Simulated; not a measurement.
# Random alloy of the diamond Si-Ge line, x = 0.25 (64 atoms) under strain: runs compared

Aim: relax random alloy of the diamond Si-Ge line, x = 0.25 (64 atoms), then change its volume and shape to read moduli from the stress.

Computed with an electronic-structure code: Kohn-Sham DFT, PBE, PAW (set soft_2), plane waves.

## 1. The cell as built

The cell holds 64 atoms: 48 Si and 16 Ge. Cell: a = 11.084 Å, b = 11.084 Å, c = 11.084 Å, α = 90.0°, β = 90.0°, γ = 90.0°. It derives from Si (diamond Si-Ge) and Ge, repeated 2×2×2. Diamond Si-Ge: 64 atoms, 16 of 64 Si sites given to Ge at random, cell and internal coordinates interpolated linearly between the end members (Vegard's rule); not relaxed, displaced by a Gaussian of 0.02 Å. Lattice constants are starting values near those of PBE.

What the set-up can't give: The Brillouin zone is sampled at Γ only.

## 2. The reference run

The reference is a single point at the end of the relaxation.

Every strained cell starts from the geometry of this run, and its atoms are relaxed with the cell held.

Its input, with most atom lines left out:

```yaml
crystal:
  lattice:
    - [11.09431, 0.00076, -0.00034]
    - [0.00076, 11.09123, 0.00128]
    - [-0.00034, 0.00128, 11.09181]
  atoms:
    - { symbol: Si, position: [0.99998, 0.00321, 0.00022] }
    - { symbol: Si, position: [0.12383, 0.12855, 0.12266] }
    - { symbol: Si, position: [0.00154, 0.25306, 0.24861] }
    - { symbol: Si, position: [0.12386, 0.37457, 0.37569] }
    - { symbol: Ge, position: [0.25035, 0.00037, 0.24866] }
    - { symbol: Si, position: [0.37653, 0.12657, 0.37704] }
    - { symbol: Si, position: [0.25094, 0.25032, 0.9997] }
    [... atom lines 8 to 64 left out ...]
kpoints:
  mp_grid: { grid: [1, 1, 1] }
hamiltonian:
  xc: pbe
scf:
  occupations: { method: fermi_dirac, width: 0.025 }
output:
  forces: true
  stress: true
  populations: intrinsic
  dos:
    method: { smearing: { sigma: 0.08 } }
    de: 0.1
    projected: { site_lists: { Ge: [Ge], Si: [Si] } }
  eigenvalues: true
  write_density: true
  write_potential: true
  volumetric_format: npy
  elf: true
```

```
free energy per atom   : -1550.4804 eV/atom
r.m.s. force component : 0.00406 eV/Å
pressure               : -0.008522 GPa
```

Filled and empty levels are parted by 0.647 eV at Γ alone; the mesh holds the band edges only if they fold onto it, so the gap at this level can be narrower or closed, while semilocal functionals tend to narrow gaps against experiment.

## 3. The runs

Each row is one run, on 4 threads of Arm Neoverse V2, shared host. The free energy is the program's total, comparable only between runs with the same functional, potentials and atoms.

| run | atoms | outcome | ionic steps, all passes | free energy (eV) | time | host memory (GiB) |
| --- | --- | --- | --- | --- | --- | --- |
| Single point at the start | 64 | converged | - | -99229.886 | 7.1 s | 1.3 |
| Cell and atoms relaxed | 64 | converged | 4 | -99230.744 | 28 s | 1.4 |
| Single point at the relaxed geometry | 64 | converged | - | -99230.744 | 13 s | 1.4 |
| Volume -3 % | 64 | converged | 2 | -99230.410 | 16 s | 1.3 |
| Volume +3 % | 64 | converged | 2 | -99230.441 | 17 s | 1.4 |
| Volume -6 % | 64 | converged | 2 | -99229.330 | 16 s | 1.3 |
| Volume +6 % | 64 | converged | 2 | -99229.596 | 17 s | 1.5 |
| Volume -10 % | 64 | converged | 2 | -99226.501 | 16 s | 1.3 |
| Stretched by 1 % along x | 64 | converged | 2 | -99230.682 | 16 s | 1.4 |
| Compressed by 1 % along x | 64 | converged | 2 | -99230.684 | 17 s | 1.4 |
| Sheared by 2 % in xy | 64 | converged | 2 | -99230.617 | 18 s | 1.4 |

In some runs the program notes that the SCF threshold is loose for the stress.

## 4. Pressure against volume

Atoms are relaxed at each volume, in the scaled cell.

| volume change (%) | volume (Å³/atom) | energy change (meV/atom) | pressure (GPa) | largest move on relaxing (Å) | bonds | gap (eV) |
| --- | --- | --- | --- | --- | --- | --- |
| -10 | 19.193 | 66.29 | 10.93 | 0.00 | 128 | 0.449 |
| -6 | 20.046 | 22.09 | 5.85 | 0.00 | 128 | 0.539 |
| -3 | 20.686 | 5.22 | 2.69 | 0.00 | 128 | 0.596 |
| +0 | 21.326 | 0.00 | -0.01 | - | 128 | 0.647 |
| +3 | 21.965 | 4.73 | -2.30 | 0.00 | 128 | 0.687 |
| +6 | 22.605 | 17.93 | -4.25 | 0.00 | 128 | 0.696 |

## 5. Uniaxial strain and shear

Stress (GPa, compression positive) less that of the relaxed cell, atoms relaxed:

| strain | xx | yy | zz | xy | energy change (meV/atom) |
| --- | --- | --- | --- | --- | --- |
| stretched by 1 % along x | -1.413 | -0.508 | -0.508 | 0.000 | 0.97 |
| compressed by 1 % along x | 1.437 | 0.553 | 0.553 | 0.000 | 0.93 |
| sheared by 2 % in xy | 0.021 | 0.021 | 0.002 | -1.516 | 1.99 |

## 6. Outcome

The bulk modulus, from the slope of pressure against ln V over the three points nearest the relaxed volume, is 83.2 GPa; a quadratic over all points gives a pressure derivative of about 4.6. The gap goes from 0.449 eV at the smallest volume to 0.696 eV at the largest, +1.6 eV per unit of ln V by a straight line, on the run's k-points. In the Cartesian axes of the cell, finite differences give C11 = 143, C12 = 53.0, C13 = 53.0 and C66 = 75.8 GPa (the shear of 2 % is the engineering strain, εxy = 0.01). The mean of C11, C12 and C13, which equals the bulk modulus in a cubic or isotropic solid, is 82.9 GPa: it agrees with the bulk modulus within 10 %.

Caveats: Strains are finite and relaxations stop at the force tolerance of the input, which can leave moduli too stiff; they are those of a static cell at zero temperature. Volumes are changed with the cell's shape held, so in an anisotropic solid the modulus lies over the one under free hydrostatic load. The program notes that the SCF threshold of the relaxations is loose for the stress. The host structure and its lattice constant were typed by rule, without a check against the phase diagram.

The DFT runs together took 3 min of wall time.

[Logs are printed without paths, hosts, clocks, repeated set-up lines and the standing remarks that a program may print on its own settings, such as how far it seeks lower states.]

[Hosts, paths, dates, database ids (printed as entryN), source tags and the programs' standing remarks are cut or masked in the printed files.]
